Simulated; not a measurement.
Entries from a set of simulations; values are calculated unless marked as measured.

```
! title: Surface bands of Fe(110), 11 layers
! method: plane-wave DFT, PBE, built-in PAW (and 1 further level or step)
! program: unnamed code
! settings of one run: cutoff 420 eV, 16×16×1 k-mesh, Fermi-Dirac occupations, smearing width 0.05 eV, collinear spin, surface Fe(110), 11 layers, starting moments 2.5 2.5 2.5 2.5 2.5 2.5 2.5 2.5 2.5 2.5 2.5 μB
! cost: 3 runs, 31 min in all on 4 threads of Arm Neoverse V1, shared host (the runs of this entry)
! notes: The run is spin-polarised, with a total moment of 25.39 μB a cell (absolute 26.68). The program’s warnings: xc potential rough in thin density. The in-plane lattice is held at a typed value, so part of the relaxation answers the strain against the functional’s own lattice constant. Image-potential states are missing at this level, since the potential falls off too fast in the vacuum.
! work function: 4.72 eV
! surface-weighted level nearest the Fermi level at [0.5,-0.5,0]: 0.0333 eV
! surface-weighted level nearest the Fermi level at the zone centre: -0.169 eV
! surface-weighted level nearest the Fermi level at [0.5,0.5,0]: 0.0333 eV
! surface-weighted level nearest the Fermi level at [0.5,0,0]: 0.568 eV
CELL_PARAMETERS angstrom
2.02940 -1.43500 0.00000
2.02940 1.43500 0.00000
0.00000 0.00000 38.29396
ATOMIC_POSITIONS crystal
Fe 0.00000 0.00000 0.23924
Fe 0.50000 0.50000 0.29064
Fe 0.00000 0.00000 0.34258
Fe 0.50000 0.50000 0.39401
Fe 0.00000 0.00000 0.44700
Fe 0.50000 0.50000 0.50000
Fe 0.00000 0.00000 0.55300
Fe 0.50000 0.50000 0.60599
Fe 0.00000 0.00000 0.65742
Fe 0.50000 0.50000 0.70936
Fe 0.00000 0.00000 0.76076
```

[Logs are printed without paths, hosts, clocks, repeated set-up lines and the standing remarks that a program may print on its own settings, such as how far it seeks lower states.]

[Hosts, paths, dates, database ids (printed as entryN), source tags and the programs' standing remarks are cut or masked in the printed files.]

[Maps of the electrostatic potential energy from the program leave out the sawtooth potential of an applied field or a dipole correction, so their vacuum need not be flat; planar profiles and work functions include it.]
